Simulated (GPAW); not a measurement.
# C/Ti(0001): work function by functional and basis, part 2 of 2

Aim: the work function of both faces of C/Ti(0001), and its spread over functionals and bases.

GPAW 26.7.0; GPAW, PAW setups; slab in vacuum, relaxation (the session's first sound run).

So far, upper work function (eV): step 2 (relaxing the atoms, PBE, GPAW) 7.11; step 5 (OptPBE vdW: xc = "optPBE-vdW", GPAW, PAW setups, GPAW) 7.35; step 6 (self-consistent run: xc = "LDA") 7.32; step 7 (self-consistent run: xc = "vdW-DF2", GPAW, PAW setups, GPAW) 7.60; step 8 (self-consistent run: xc = "revPBE") 7.01.

### Step 9. Real-space grid: mode = "fd"

A real-space grid is a second complete basis, so it checks the plane-wave result.

Input file run.py:

```python
import json
import numpy as np
from ase import Atoms
from gpaw import GPAW

slab = Atoms(
    ['Ti', 'Ti', 'Ti', 'Ti', 'C'],
    positions=[
        [2.95000, 1.70318, 8.00000],
        [0.00000, 0.00000, 10.34230],
        [2.95000, 1.70318, 12.67861],
        [-0.00000, 0.00000, 14.98501],
        [-0.00000, 0.00000, 16.95482]],
    cell=[[2.95, 0.0, 0.0], [1.475, 2.55477, 0.0], [0.0, 0.0, 25.3869]],
    pbc=[True, True, False])

slab.calc = GPAW(mode='fd', h=0.18, xc='PBE', kpts={'size': (12, 12, 1), 'gamma': True},
                 occupations={'name': 'fermi-dirac', 'width': 0.1}, nbands='160%',
                 convergence={'density': 1e-05}, maxiter=200,
                 poissonsolver={'dipolelayer': 'xy'},
                 symmetry={'tolerance': 1e-3}, txt='slab.txt')
result = {}
energy = slab.get_potential_energy()
fermi = slab.calc.get_fermi_level()
v = slab.calc.get_electrostatic_potential().mean((0, 1)) - fermi
n = slab.calc.get_pseudo_density().mean((0, 1))
L = slab.cell[2, 2]
z = np.arange(len(v)) * L / len(v)
low, high = slab.positions[:, 2].min(), slab.positions[:, 2].max()
below, above = np.interp([low - 5.8, high + 5.8], z, v)
slopes = [np.interp(x, z, np.gradient(v, z)) for x in (low - 5.8, high + 5.8)]
eps = np.array([[slab.calc.get_eigenvalues(k, s) for k in range(len(slab.calc.get_ibz_k_points()))]
                for s in range(slab.calc.get_number_of_spins())]) - fermi
top, bottom = eps[eps < 0].max(), eps[eps > 0].min()
dipole = slab.get_dipole_moment()[2]
print(f'energy {energy:.4f} eV, Fermi level {fermi:.4f} eV, dipole {dipole:.5f} e A')
print(f'potential 5.8 A off the faces, from the Fermi level: lower {below:.4f} eV, upper {above:.4f} eV')
print(f'slope of the potential there: lower {slopes[0]:.5f}, upper {slopes[1]:.5f} eV/A')
print(f'nearest levels on the mesh: {top:.4f} and {bottom:.4f} eV')
print('magnetic moment', round(slab.get_magnetic_moment(), 3))
result.update(energy=energy, fermi=fermi, dipole=dipole, below=below, above=above, slopes=slopes, edges=[top, bottom],
              z=z.tolist(), v=v.tolist(), n=n.tolist(), positions=slab.positions.tolist(),
              forces=slab.get_forces(apply_constraint=False).tolist(), moments=slab.get_magnetic_moments().tolist())
json.dump(result, open('result.json', 'w'))
```

The run is started by

```
OMP_NUM_THREADS=1 OPENBLAS_NUM_THREADS=1 python run.py
```

The program printed:

```text
energy -29.9445 eV, Fermi level -5.7746 eV, dipole -0.11154 e A
potential 5.8 A off the faces, from the Fermi level: lower 4.4352 eV, upper 7.1139 eV
slope of the potential there: lower -0.00025, upper 0.00000 eV/A
nearest levels on the mesh: -0.0096 and 0.0100 eV
magnetic moment 0.0
```

It took 15 min on 1 thread of Arm Neoverse N1, shared host; peak memory 0.89 GiB.

This step gave:

```
levels nearest the Fermi level on the mesh : -0.009581, 0.01000 eV from the Fermi level
upper work function                        : 7.114 eV
lower work function                        : 4.435 eV
```

The upper face's work function is 7.114 eV, against 7.111 eV in the first plane-wave PBE run at this geometry.

### Step 10. Atomic orbitals: mode = "lcao"

Atom-centred orbitals end a few angstrom from the surface, which tests how much the density's tail matters.

Edit run.py of step 9 so:

```diff
@@ -16,4 +16,4 @@
 
-slab.calc = GPAW(mode='fd', h=0.18, xc='PBE', kpts={'size': (12, 12, 1), 'gamma': True},
-                 occupations={'name': 'fermi-dirac', 'width': 0.1}, nbands='160%',
+slab.calc = GPAW(mode='lcao', basis='dzp', h=0.18, xc='PBE', kpts={'size': (12, 12, 1), 'gamma': True},
+                 occupations={'name': 'fermi-dirac', 'width': 0.1}, nbands='120%',
                  convergence={'density': 1e-05}, maxiter=200,
```

The program printed:

```text
energy -29.2919 eV, Fermi level -5.7574 eV, dipole -0.11118 e A
potential 5.8 A off the faces, from the Fermi level: lower 4.4224 eV, upper 7.0925 eV
slope of the potential there: lower -0.00000, upper 0.00000 eV/A
nearest levels on the mesh: -0.0108 and 0.0090 eV
magnetic moment 0.0
```

Run time: 38 min. Hardware: 1 thread; peak memory 0.39 GiB.

This step gave:

* dipole along the normal: -0.1112 e·Å
* levels nearest the Fermi level on the mesh: -0.01076, 0.009032 eV from the Fermi level
* upper work function: 7.092 eV
* lower work function: 4.422 eV

The upper face's work function is 7.092 eV, against 7.111 eV in the first plane-wave PBE run at this geometry.

### Step 11. Cost and result by level

Times are for 1 thread of Arm Neoverse N1, shared host. Results by setting:

| no. | run | upper work function (eV) | lower work function (eV) | time | memory (GiB) |
| --- | --- | --- | --- | --- | --- |
| 1 | pw | 7.111 | 4.435 | 4.2 min | 0.27 |
| 2 | RPBE | 7.014 | 4.325 | 4.1 min | 0.27 |
| 3 | optPBE vdW | 7.349 | 4.578 | 5.1 min | 0.44 |
| 4 | LDA | 7.319 | 4.615 | 3.7 min | 0.27 |
| 5 | vdW DF2 | 7.600 | 4.647 | 4.8 min | 0.44 |
| 6 | revPBE | 7.014 | 4.335 | 4 min | 0.27 |
| 7 | fd | 7.114 | 4.435 | 15 min | 0.89 |
| 8 | lcao | 7.092 | 4.422 | 38 min | 0.39 |

### Step 12. Side by side

Results and costs are gathered.

This step: comparison of work functions, dipole and cost (GPAW 26.7.0).

Ladder, by row:

| step | code | work function, upper (eV) | work function, lower (eV) | dipole (e Å) | wall time (s) | peak memory (GiB) | threads |
| --- | --- | --- | --- | --- | --- | --- | --- |
| pw | GPAW | 7.111 | 4.435 | -0.1114 | 252.3 | 0.27 | 1 |
| RPBE | GPAW | 7.014 | 4.325 | -0.1119 | 244.9 | 0.27 | 1 |
| optPBE-vdW | GPAW | 7.349 | 4.578 | -0.1153 | 308.2 | 0.44 | 1 |
| LDA | GPAW | 7.319 | 4.615 | -0.1125 | 222.8 | 0.27 | 1 |
| vdW-DF2 | GPAW | 7.6 | 4.647 | -0.1229 | 285.5 | 0.44 | 1 |
| revPBE | GPAW | 7.014 | 4.335 | -0.1115 | 242.5 | 0.27 | 1 |
| fd | GPAW | 7.114 | 4.435 | -0.1115 | 925.4 | 0.89 | 1 |
| lcao | GPAW | 7.092 | 4.422 | -0.1112 | 2258 | 0.39 | 1 |

### Step 13. A changed run

One more run, with changed settings.

This step: GPAW, PAW setups; slab in vacuum (GPAW 26.7.0).

Edit run.py of step 10 so:

```diff
@@ -3,3 +3,3 @@
 from ase import Atoms
-from gpaw import GPAW
+from gpaw import GPAW, PW
 
@@ -16,5 +16,5 @@
 
-slab.calc = GPAW(mode='lcao', basis='dzp', h=0.18, xc='PBE', kpts={'size': (12, 12, 1), 'gamma': True},
-                 occupations={'name': 'fermi-dirac', 'width': 0.1}, nbands='120%',
-                 convergence={'density': 1e-05}, maxiter=200,
+slab.calc = GPAW(mode=PW(500), xc='PBE', kpts={'size': (1, 1, 1), 'gamma': True},
+                 occupations={'name': 'fermi-dirac', 'width': 0.1}, nbands='160%',
+                 convergence={'density': 1e-05}, maxiter=75,
                  poissonsolver={'dipolelayer': 'xy'},
```

The program printed:

```text
gpaw.KohnShamConvergenceError
```

Wall time 44 s (1 thread); peak memory 0.19 GiB.

The run stopped without converging, so none of its numbers is a property of the system.

The fault put into the input: one k-point, under a cap of 75 iterations, which ended the run (kpts = [1, 1]).

### Step 14. Results

```json
{
 "work function, upper and lower face": "7.111 and 4.435 eV",
 "dipole along the normal": "-0.111 e Å"
}
```

With plane waves and PBE the work function is 7.11 eV on the upper face and 4.43 eV on the lower. The two faces differ by 2.7 eV, the step that the slab's dipole makes (e p/(ε0 A) gives 2.7 eV), so the dipole layer is needed. Over the sound runs of the table the upper face's work function spans 7.014 (revPBE) to 7.600 eV (vdW-DF2). The cell of 7.54 Å² holds one C, started on one chosen site; other sites and coverages weren't tried. The runs had no spin polarisation, so a magnetic state, which thin layers of d-metal atoms can have, wasn't tested. The in-plane lattice was kept as typed, which isn't the functional's own and leaves some strain; spin-orbit coupling and temperature are left out.

[Logs are printed without paths, hosts, clocks, repeated set-up lines and the standing remarks that a program may print on its own settings, such as how far it seeks lower states.]

[Hosts, paths, dates, database ids (printed as entryN), source tags and the programs' standing remarks are cut or masked in the printed files.]
